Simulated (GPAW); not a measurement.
# Calculated records

### Zr2NS2 MXene monolayer: work function by functional and basis

The cell holds 5 atoms: 2 S, 2 Zr and 1 N. Its edges and angles: a = 3.415 Å, b = 3.415 Å, c = 21.743 Å, α = 90.0°, β = 90.0°, γ = 120.0°. Vacuum lies along c.

```xyz
5
Lattice="3.4145 0.0000 0.0000 -1.7073 2.9571 0.0000 0.0000 0.0000 21.7433" Properties=species:S:1:pos:R:3
S     0.0000    1.9714    8.0000
Zr    1.7073    0.9857    9.5781
N     0.0000    0.0000   10.8716
Zr    0.0000    1.9714   12.1652
S     1.7073    0.9857   13.7433
```

* method: GPAW, PAW setups; slab in vacuum (and 2 further levels or steps)
* program: GPAW 26.7.0
* settings of one run: mode pw, cutoff 500 eV, PBE, k mesh (12, 12), fermi-dirac smearing, smearing width 0.05 eV, nbands 160, dipole on, probe 5.8 Å, vac 8 Å
* cost: 9 runs, 23 min in all on 1 thread of Intel Xeon Platinum 8488C (Sapphire Rapids), shared host (the runs of this entry)
* notes: The cell holds an odd number of electrons, so without spin polarisation it must come out metallic and without a moment, whatever its true state. The layer’s cell and atoms come from the relaxation; spin-orbit coupling and temperature are left out.
* work function, upper and lower face: 5.774 and 5.767 eV
* dipole along the normal: -3.9e-4 e Å

With plane waves and PBE the work function is 5.77 eV on the upper face and 5.77 eV on the lower. Over the sound runs of the table the upper face's work function spans 5.680 (revPBE) to 6.106 eV (vdW-DF2).

[Logs are printed without paths, hosts, clocks, repeated set-up lines and the standing remarks that a program may print on its own settings, such as how far it seeks lower states.]

[Hosts, paths, dates, database ids (printed as entryN), source tags and the programs' standing remarks are cut or masked in the printed files.]
